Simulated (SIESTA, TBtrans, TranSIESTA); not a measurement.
# 1,4-butanediamine between two C chains (relaxed at zero bias, lead layers held): electron transport, part 2 of 5

Wanted: T(E) and the current-voltage curve of 1,4-butanediamine between two C chains (relaxed at zero bias, lead layers held). The current runs along the third cell vector; the first and last atoms are layers of the leads.

SIESTA 5.4.2, TranSIESTA 5.4.2 and TBtrans 5.4.2; PBE, numerical atomic orbitals (DZP), PseudoDojo norm-conserving files converted to PSML; Green functions with half-infinite leads (the session's first sound run).

So far. Step 2 (Relaxing the channel): The path lists 21 of the run's 22 geometries; the energy of the last one is missing from the table. From the first geometry to the last the energy changes by -2.03 eV. Step 3 (The electrode): SIESTA lists orbital radii in bohr. The longest on the lead's atoms, 5.44 bohr, is 2.88 Å, so two such orbitals overlap up to 5.75 Å; the nearest atoms of layers two apart are 8.96 Å apart. The projectors of the pseudopotentials let the Hamiltonian reach a little farther than the overlap.

### Step 4. Self-consistent junction, 0 V, case first run

This step: PBE, numerical atomic orbitals (DZP), PseudoDojo norm-conserving files converted to PSML; open system by non-equilibrium Green functions (TranSIESTA 5.4.2).

System of this step: 1,4-butanediamine between two C chains as built, then relaxed. The cell holds 34 atoms: 20 C, 2 N and 12 H. Cell: a = 9.000 Å, b = 9.000 Å, c = 27.873 Å, α = 90.0°, β = 90.0°, γ = 90.0°. Regions: left electrode layer, 6 atoms (6 C); scattering region, 22 atoms (8 C, 2 N and 12 H); right electrode layer, 6 atoms (6 C). Vacuum lies along a and b. The structure's axis is c.

The scattering region is made self-consistent with the leads attached; the density comes from a contour in the complex plane, and the charge is free to flow in or out.

File DEV.fdf:

```
SystemLabel DEV
NumberOfAtoms 34
NumberOfSpecies 3
%block ChemicalSpeciesLabel
  1 6 C
  2 7 N
  3 1 H
%endblock ChemicalSpeciesLabel
LatticeConstant 1.0 Ang
%block LatticeVectors
  9.000000 0.000000 0.000000
  0.000000 9.000000 0.000000
  0.000000 0.000000 27.873233
%endblock LatticeVectors
AtomicCoordinatesFormat Ang
%block AtomicCoordinatesAndAtomicSpecies
  4.500000 4.500000 0.640000 1
  4.500000 4.500000 1.920000 1
  4.500000 4.500000 3.200000 1
  4.500000 4.500000 4.480000 1
  4.500000 4.500000 5.760000 1
  4.500000 4.500000 7.040000 1
  4.481886 4.500001 8.357734 1
  4.983786 4.500003 9.593892 1
  3.953012 4.500007 10.752047 2
  3.322266 5.333634 10.706898 3
  3.322270 3.666376 10.706908 3
  5.432571 5.387819 11.900555 3
  5.432575 3.612213 11.900565 3
  4.765677 4.500016 12.012110 1
  4.002750 4.500022 13.341373 1
  3.335467 5.396690 13.411485 3
  3.335462 3.603358 13.411490 3
  5.664536 3.603355 14.461742 3
  5.664537 5.396688 14.461742 3
  4.997251 4.500022 14.531858 1
  4.234324 4.500022 15.861114 1
  3.567425 3.612221 15.972669 3
  3.567434 5.387828 15.972676 3
  5.677738 3.666382 17.166315 3
  5.677738 5.333640 17.166330 3
  5.047003 4.500011 17.121187 2
  4.016267 4.499999 18.279548 1
  4.518079 4.500002 19.515162 1
  4.500000 4.500000 20.833233 1
  4.500000 4.500000 22.113233 1
  4.500000 4.500000 23.393233 1
  4.500000 4.500000 24.673233 1
  4.500000 4.500000 25.953233 1
  4.500000 4.500000 27.233233 1
%endblock AtomicCoordinatesAndAtomicSpecies
XC.Functional GGA
XC.Authors PBE
PAO.BasisSize DZP
PAO.EnergyShift 0.01 Ry
PAO.SplitNorm 0.15
Mesh.Cutoff 300 Ry
ElectronicTemperature 300 K
Spin non-polarized
MaxSCFIterations 200
SCF.MustConverge true
SCF.DM.Tolerance 0.002
SCF.H.Tolerance 0.03 eV
TS.SCF.DM.Tolerance 0.0001
TS.SCF.H.Tolerance 2.205e-04 Ry
SCF.Mixer.Method Pulay
SCF.Mixer.Weight 0.1
SCF.Mixer.History 10
WriteMullikenPop 1
%block kgrid.MonkhorstPack
  1 0 0 0.0
  0 1 0 0.0
  0 0 6 0.0
%endblock kgrid.MonkhorstPack
%block TS.Elecs
  Left
  Right
%endblock TS.Elecs
%block TS.Elec.Left
  HS ELEC.TSHS
  DM-init bulk
  chemical-potential Left
  semi-inf-direction -A3
  electrode-position 1
  bulk true
  Eta 0.0001 eV
  Out-of-core true
  tbt.Out-of-core false
%endblock TS.Elec.Left
%block TS.Elec.Right
  HS ELEC.TSHS
  DM-init bulk
  chemical-potential Right
  semi-inf-direction +A3
  electrode-position end -1
  bulk true
  Eta 0.0001 eV
  Out-of-core true
  tbt.Out-of-core false
%endblock TS.Elec.Right
%block TS.ChemPots
  Left
  Right
%endblock TS.ChemPots
%block TS.ChemPot.Left
  mu V/2
  contour.eq
    begin
      C-Left
      T-Left
    end
%endblock TS.ChemPot.Left
%block TS.Contour.C-Left
  part circle
  from -40.0 eV + V/2 to -10 kT + V/2
  points 25
  method g-legendre
%endblock TS.Contour.C-Left
%block TS.Contour.T-Left
  part tail
  from prev to inf
  points 10
  method g-fermi
%endblock TS.Contour.T-Left
%block TS.ChemPot.Right
  mu -V/2
  contour.eq
    begin
      C-Right
      T-Right
    end
%endblock TS.ChemPot.Right
%block TS.Contour.C-Right
  part circle
  from -40.0 eV - V/2 to -10 kT - V/2
  points 25
  method g-legendre
%endblock TS.Contour.C-Right
%block TS.Contour.T-Right
  part tail
  from prev to inf
  points 10
  method g-fermi
%endblock TS.Contour.T-Right
TS.Elecs.Neglect.Principal true
TS.Contours.Eq.Pole 2.5 eV
%block TS.Contours.nEq
  neq
%endblock TS.Contours.nEq
%block TS.Contour.nEq.neq
  part line
  from -|V|/2 - 5 kT to |V|/2 + 5 kT
  delta 0.02 eV
  method mid-rule
%endblock TS.Contour.nEq.neq
SaveElectrostaticPotential true
DM.UseSaveDM true
SolutionMethod transiesta
TS.Voltage 0 eV
TS.SCF.dQ.Converge false
TS.Contours.nEq.Eta 0.005 eV
```

Launch:

```bash
$ OMP_NUM_THREADS=1 mpirun -n 4 siesta DEV.fdf > main.scf0.out
```

Output:

```text
[set-up: chosen lines alone; mixer, timer, moment and ruler lines and repeats of a warning are left out throughout]
                           *  WELCOME TO SIESTA  *
reinit: Reading from file DEV.fdf
reinit: System Label: DEV
# WARNING: This information might be incomplete!
siesta: System type = chain
initatomlists: Number of atoms, orbitals, and projectors:     34   346   236
redata: Spin configuration                          = none
redata: Mesh Cutoff                                 =   300.0000 Ry
redata: Max. number of SCF Iter                     =      200
Total number of electrons:   102.000000
siesta: k-grid: Number of k-points = 4
ts: Voltage                                         =    0.0000 Volts
ts: Electronic temperature                          =  300.000000 K
ts: Solution method                                 =    BTD
ts:           >> Electrodes <<
ts: >> Left
ts:   Semi-infinite direction for electrode         = negative wrt. E3
ts:   Chemical shift                                =    0.000000 eV
ts:   Electronic temperature                        =  300.000000 K
ts:   Bulk H, S in electrode region                 =    T
ts: >> Right
ts:   Semi-infinite direction for electrode         = positive wrt. E3
ts:   Chemical shift                                =    0.000000 eV
ts:   Electronic temperature                        =  300.000000 K
ts:   Bulk H, S in electrode region                 =    T
ts:            >> Residual contour <<
ts:    Number of poles                              =   16
ts:          >> Equilibrium contour <<
 Left principal cell is perfect!
 Right principal cell is perfect!
Attempting to read DM, EDM from TSDE file... Failed...
Attempting to read DM from file... Failed...
transiesta: Initialization run using siesta
InitMesh: MESH = 96 x 96 x 300 = 2764800
InitMesh: Mesh cutoff (required, used) =   300.000   314.456 Ry
[...]
iscf     Eharris(eV)        E_KS(eV)     FreeEng(eV)     dDmax    Ef(eV) dHmax(eV)
   scf:    1    -4005.160196    -3994.715607    -3994.715608  1.937434 -5.759647 11.899686
   scf:    2    -4003.252134    -4000.677401    -4000.677401  0.118990 -5.804846  4.682381
   scf:    3    -4003.518190    -4002.159810    -4002.159810  0.048059 -5.556028  3.445879
   scf:    4    -4005.659376    -4004.352119    -4004.352119  0.145737 -4.829576  1.335594
   scf:    5    -4004.643040    -4004.547015    -4004.547015  0.028128 -4.635103  0.493099
   scf:    6    -4004.507104    -4004.555642    -4004.555642  0.034232 -4.528844  0.975400
   scf:    7    -4004.608031    -4004.586759    -4004.586759  0.010572 -4.526765  0.441069
   scf:    8    -4004.599717    -4004.594621    -4004.594621  0.005031 -4.521381  0.158190
   scf:    9    -4004.596676    -4004.595813    -4004.595813  0.001733 -4.524462  0.082920
   scf:   10    -4004.596102    -4004.596249    -4004.596249  0.002619 -4.527633  0.044915
   scf:   11    -4004.596353    -4004.596302    -4004.596302  0.000523 -4.530266  0.040424
   scf:   12    -4004.596444    -4004.596398    -4004.596398  0.001192 -4.533166  0.004743
SCF Convergence by DM+H criterion
max |DM_out - DM_in|         :     0.0011918642
max |H_out - H_in|      (eV) :     0.0047433501
SCF cycle converged after 12 iterations
[...]
*  WELCOME TO TRANSIESTA  *
[...]
transiesta: Initializing bulk DM in electrodes.
[...]
transiesta: Charge distribution, target =    102.00000
Total charge                  [Q]  :    101.69183
Device                        [D]  :     52.19329
Left                          [E1] :    22.36501
Left                 / device [C1] :     1.56704
Right                         [E2] :    22.36501
Right                / device [C2] :     1.56649
Other                         [O]  :      1.63499
Excess charge                [dQ]  : -3.08166E-01
ts-q:         D        E1        C1        E2        C2         dQ
ts-q:    52.269    22.365     1.594    22.365     1.593 -0.179E+00
[...]
iscf     Eharris(eV)        E_KS(eV)     FreeEng(eV)     dDmax    Ef(eV) dHmax(eV)
ts-scf:    1    -5232.847681    -5231.257500    -5231.257500  0.209353 -4.533166  0.611828
ts-q:    52.269    22.365     1.628    22.365     1.629 -0.109E+00
ts-scf:    2    -5233.798328    -5232.532300    -5232.532300  0.107525 -4.533166  0.537967
ts-q:    52.179    22.365     1.614    22.365     1.612 -0.230E+00
ts-scf:    3    -5229.242793    -5230.960342    -5230.960342  0.059057 -4.533166  0.289994
ts-q:    52.152    22.365     1.617    22.365     1.619 -0.247E+00
ts-scf:    4    -5231.121550    -5231.061070    -5231.061070  0.053936 -4.533166  0.267709
ts-q:    52.172    22.365     1.632    22.365     1.620 -0.211E+00
ts-scf:    5    -5232.326444    -5231.680696    -5231.680696  0.036750 -4.533166  0.355489
ts-q:    52.181    22.365     1.632    22.365     1.631 -0.191E+00
ts-scf:    6    -5232.563471    -5232.115520    -5232.115520  0.030867 -4.533166  0.237460
ts-q:    52.126    22.365     1.617    22.365     1.617 -0.275E+00
ts-scf:    7    -5229.655226    -5230.936683    -5230.936683  0.032856 -4.533166  0.297588
ts-q:    52.229    22.365     1.640    22.365     1.639 -0.127E+00
ts-scf:    8    -5235.204803    -5233.026048    -5233.026048  0.061602 -4.533166  0.684889
ts-q:    52.215    22.365     1.637    22.365     1.636 -0.148E+00
ts-scf:    9    -5232.375893    -5232.711202    -5232.711202  0.010982 -4.533166  0.539283
ts-q:    52.163    22.365     1.626    22.365     1.626 -0.220E+00
ts-scf:   10    -5230.561785    -5231.678767    -5231.678767  0.031243 -4.533166  0.050035
ts-q:    52.164    22.365     1.626    22.365     1.626 -0.219E+00
ts-scf:   11    -5231.709505    -5231.693761    -5231.693761  0.001274 -4.533166  0.059684
ts-q:    52.157    22.365     1.624    22.365     1.624 -0.229E+00
ts-scf:   12    -5231.386517    -5231.545332    -5231.545332  0.004297 -4.533166  0.012841
ts-q:    52.158    22.365     1.625    22.365     1.624 -0.228E+00
ts-scf:   13    -5231.589854    -5231.566889    -5231.566889  0.000619 -4.533166  0.002283
ts-q:    52.158    22.365     1.625    22.365     1.624 -0.227E+00
ts-scf:   14    -5231.578345    -5231.572439    -5231.572439  0.000151 -4.533166  0.000242
ts-q:    52.158    22.365     1.625    22.365     1.624 -0.227E+00
ts-scf:   15    -5231.571619    -5231.572038    -5231.572038  0.000018 -4.533166  0.000118
SCF Convergence by DM+H criterion
max |DM_out - DM_in|         :     0.0000178812
max |H_out - H_in|      (eV) :     0.0001177919
     Q(TS) - Q(dev)          :    -0.2274286661
SCF cycle converged after 15 iterations
[...]
siesta: E_KS(eV) =            -4003.5989
[...]
Max    1.720695    constrained
[...]
Max    0.550703    constrained
[...]
transiesta: Charge distribution, target =    102.00000
Total charge                  [Q]  :    101.77257
Device                        [D]  :     52.15828
Left                          [E1] :    22.36501
Left                 / device [C1] :     1.62479
Right                         [E2] :    22.36501
Right                / device [C2] :     1.62449
Other                         [O]  :      1.63499
Excess charge                [dQ]  : -2.27429E-01
[...]
siesta: Final energy (eV):
siesta:  Band Struct. =   -1427.038383
siesta:       Kinetic =    2744.908570
siesta:       Hartree =    5802.619626
siesta:         Edftu =       0.000000
siesta:       Eso     =       0.000000
siesta:    Ext. field =       0.000000
siesta:         Exch. =   -1307.121709
siesta:         Corr. =    -116.971965
siesta:     Bulk bias =       0.000000
siesta:   Exch.-corr. =   -1424.093674
siesta:  Ion-electron =  -14200.731784
siesta:       Ion-ion =    3073.698350
siesta:       Ekinion =       0.000000
siesta: D3 dispersion =       0.000000
siesta:         Total =   -4003.598912
ts:         E-dN  =       0.000000
ts:     Band Stru =    -830.679806
ts:       Kinetic =    1454.562224
ts:      Ion-elec =  -14138.358565
ts:         Total =   -5231.572038
siesta:         Fermi =      -4.533166
[...]
WARNING: BASIS_ENTHALPY and BASIS_HARRIS_ENTHALPY files are deprecated. They will be removed in future releases.
[...]
dhscf: Vacuum level (max, mean) =   -0.105711   -0.928695 eV
[...]
Job completed
Job completed
```

Run time: 28 s. Hardware: 4 MPI ranks of Arm Neoverse V1, shared host; peak memory 1.1 GiB.

This step gave:

```yaml
orbitals: 346
excess_charge_of_the_open_region: -0.227 e
```

The open region is not held to a fixed charge; it ends 0.23 electron under neutrality, which is much: levels can be shifted.

### Step 5. Transmission at zero bias, case first run

This step: PBE, numerical atomic orbitals (DZP), PseudoDojo norm-conserving files converted to PSML; open system by non-equilibrium Green functions (TBtrans 5.4.2).

T(E) comes from the Green function of the saved Hamiltonian with both leads attached, energy by energy.

File TBT.fdf:

```
TS.Voltage 0 eV
%block TBT.k
  1 0 0 0.0
  0 1 0 0.0
  0 0 1 0.0
%endblock TBT.k
%block TBT.Contour.line
  from -2.0125 eV to 2.0125 eV
  delta 0.025 eV
  method mid-rule
%endblock TBT.Contour.line
TBT.T.Bulk true
TBT.DOS.Gf true
TBT.T.Eig 3
TBT.Elecs.Eta 0.0001 eV
TBT.DOS.A true
TBT.Current.Orb true
%include DEV.fdf
```

Launch:

```bash
$ OMP_NUM_THREADS=1 mpirun -n 4 tbtrans TBT.fdf > main.tbt0.out
```

Output:

```text
[set-up: chosen lines alone; mixer, timer, moment and ruler lines and repeats of a warning are left out throughout]
                           *  WELCOME TO TBtrans  *
reinit: Reading from file TBT.fdf
reinit: System Label: DEV
tbt: Number of transport k-points = 1
tbt: Electronic temperature (reference)             =  300.0000 K
tbt: No applied bias
tbt:           >> Electrodes <<
tbt: >> Left
tbt:   Chemical shift                               =    0.000000 eV
tbt:   Electronic temperature                       =  300.000000 K
tbt:   Electrode self-energy imaginary Eta          =  0.1000E-03 eV
tbt: >> Right
tbt:   Chemical shift                               =    0.000000 eV
tbt:   Electronic temperature                       =  300.000000 K
tbt:   Electrode self-energy imaginary Eta          =  0.1000E-03 eV
ts:              >> TBtrans contour <<
 Left principal cell is perfect!
 Right principal cell is perfect!
Region (22): [A]-device
  [ 7 -- 28 ]
  [ 1 -- 6 ]
  [ 7 -- 14 ]
  [ 29 -- 34 ]
  [ 21 -- 28 ]
Region (3): [TRI] device region
tbt: [memory] sum of electrode and sparse: 2.273 MB
tbt: Estimated file size of DEV.TBT.nc: 16.640 MB
[...]
Currents (ensure entire Fermi function window):
Left -> Right, V [V] / I [A]:  0.00000     V /  0.00000     A
Left -> Right, V [V] / P [W]:  0.00000     V /  0.00000     W
```

Run time: 3.3 s. Hardware: 4 MPI ranks; peak memory 0.18 GiB.

Numbers from this step:

```
transmission at the Fermi level : 5.10e-4
open channels of the lead       : 2.000
conductance                     : 5.11e-4 G₀
thermopower                     : -10.42 μV/K
```

One spin. The transmission by energy, zero at the Fermi level:

energy (eV), transmission and a bar:
```
   -2.000     0.0004 
   -1.900     0.0003 
   -1.800     0.0003 
   -1.700     0.0002 
   -1.600     0.0002 
   -1.500     0.0002 
   -1.400     0.0001 
   -1.300     0.0001 
   -1.200     0.0001 
   -1.100     0.0001 
   -1.000     0.0001 
   -0.900     0.0002 
   -0.800     0.0002 
   -0.700     0.0002 
   -0.600     0.0002 
   -0.500     0.0002 
   -0.400     0.0003 
   -0.300     0.0003 
   -0.200     0.0004 
   -0.100     0.0004 #
    0.000     0.0005 #
    0.100     0.0006 #
    0.200     0.0007 #
    0.300     0.0008 #
    0.400     0.0009 #
    0.500     0.0010 ##
    0.600     0.0012 ##
    0.700     0.0013 ##
    0.800     0.0015 ###
    0.900     0.0018 ###
    1.000     0.0020 ####
    1.100     0.0024 ####
    1.200     0.0028 #####
    1.300     0.0033 ######
    1.400     0.0039 #######
    1.500     0.0047 #########
    1.600     0.0058 ###########
    1.700     0.0072 #############
    1.800     0.0092 #################
    1.900     0.0119 ######################
    2.000     0.0159 ##############################
```

Mulliken DOS an atom, one spin over height of the atomic layer and energy from the Fermi level.

Ten even steps from '0' (0.001 states/eV) to '9' (0.334 states/eV), each cell a mean:
```
2310000132
2310000132
2300000032
3300000033
3300000033
3300000033
3400000043
2400000042
2400000042
2500000052
2500000052
2500000052
2600000062
2600000062
1700000071
1700000071
1800000081
1800000081
1900000091
1900000091
1900000091
2900000092
```
Columns: height of the atomic layer (Å) from 8.36 to 19.5 (not evenly spaced); rows upwards: energy from the Fermi level (eV) from -2 to 2.

One spin. The open channels of the lead stays at 2.00 for energy from -2 to 2 eV.

One spin; device region. The density of states, device by energy, zero at the Fermi level; read off at these points:

```csv
energy (eV),"density of states, device (states/eV)"
-2.0,0.912
-1.9,0.888
-1.8,0.865
-1.7,0.844
-1.6,0.825
-1.5,0.808
-1.4,0.792
-1.3,0.778
-1.2,0.765
-1.1,0.754
-1.0,0.743
-0.9,0.734
-0.8,0.726
-0.7,0.718
-0.6,0.711
-0.5,0.704
-0.4,0.698
-0.3,0.691
-0.2,0.685
-0.1,0.680
0.0,0.674
0.1,0.669
0.2,0.663
0.3,0.658
0.4,0.654
0.5,0.650
0.6,0.646
0.7,0.643
0.8,0.641
0.9,0.639
1.0,0.639
1.1,0.640
1.2,0.642
1.3,0.647
1.4,0.654
1.5,0.663
1.6,0.677
1.7,0.697
1.8,0.724
1.9,0.762
2.0,0.815
```

Table of eigenchannel transmission by energy, zero at the Fermi level:

```csv
energy (eV),channel 1,channel 2
-2.000,3.9e-4,1.2e-6
-1.900,3.2e-4,1.1e-6
-1.800,2.6e-4,9.6e-7
-1.700,2.2e-4,8.6e-7
-1.600,1.8e-4,7.6e-7
-1.500,1.6e-4,6.6e-7
-1.400,1.4e-4,5.7e-7
-1.300,1.4e-4,4.8e-7
-1.200,1.3e-4,4.0e-7
-1.100,1.3e-4,3.2e-7
-1.000,1.4e-4,2.5e-7
-0.900,1.5e-4,1.8e-7
-0.800,1.7e-4,1.2e-7
-0.700,1.9e-4,7.5e-8
-0.600,2.2e-4,3.7e-8
-0.500,2.5e-4,1.1e-8
-0.400,2.9e-4,2.8e-10
-0.300,3.3e-4,6.1e-9
-0.200,3.8e-4,3.2e-8
-0.100,4.4e-4,8.0e-8
0.000,5.1e-4,1.6e-7
0.100,5.9e-4,2.6e-7
0.200,6.7e-4,4.1e-7
0.300,7.7e-4,6.0e-7
0.400,8.9e-4,8.3e-7
0.500,0.00102,1.1e-6
0.600,0.00116,1.5e-6
0.700,0.00134,1.9e-6
0.800,0.00153,2.5e-6
0.900,0.00177,3.2e-6
1.000,0.00205,3.9e-6
1.100,0.00238,4.9e-6
1.200,0.00279,6.0e-6
1.300,0.00329,7.4e-6
1.400,0.00392,9.0e-6
1.500,0.00473,1.1e-5
1.600,0.00579,1.3e-5
1.700,0.00720,1.6e-5
1.800,0.00914,1.9e-5
1.900,0.0119,2.2e-5
2.000,0.0159,2.6e-5
```

The conductance is 5.1e-4 G0. At the Fermi level one eigenchannel carries it, with T = 5.1e-4. The thermopower is negative, since T(E) rises through the Fermi level. By hand: With G0 = 2e²/h = 77.48 µS, G = 5.1e-4 × 77.48 µS = 0.0396 µS, a resistance of 25.3 MΩ. Mott's formula S = −(π²k²T/3e) d ln T/dE has the factor 7.33 µV/K × eV at 300 K; T(−0.05 eV) = 4.75e-4 and T(+0.05 eV) = 5.48e-4 give a slope of 1.42 per eV and S ≈ -10.4 µV/K, against -10.4 from the full integral.

(Part 2 of 5 ends here.)

[Logs are printed without paths, hosts, clocks, repeated set-up lines and the standing remarks that a program may print on its own settings, such as how far it seeks lower states.]

[Hosts, paths, dates, database ids (printed as entryN), source tags and the programs' standing remarks are cut or masked in the printed files.]

[The hand estimate by Mott's formula is printed only where it lies within 25 % of the full integral.]
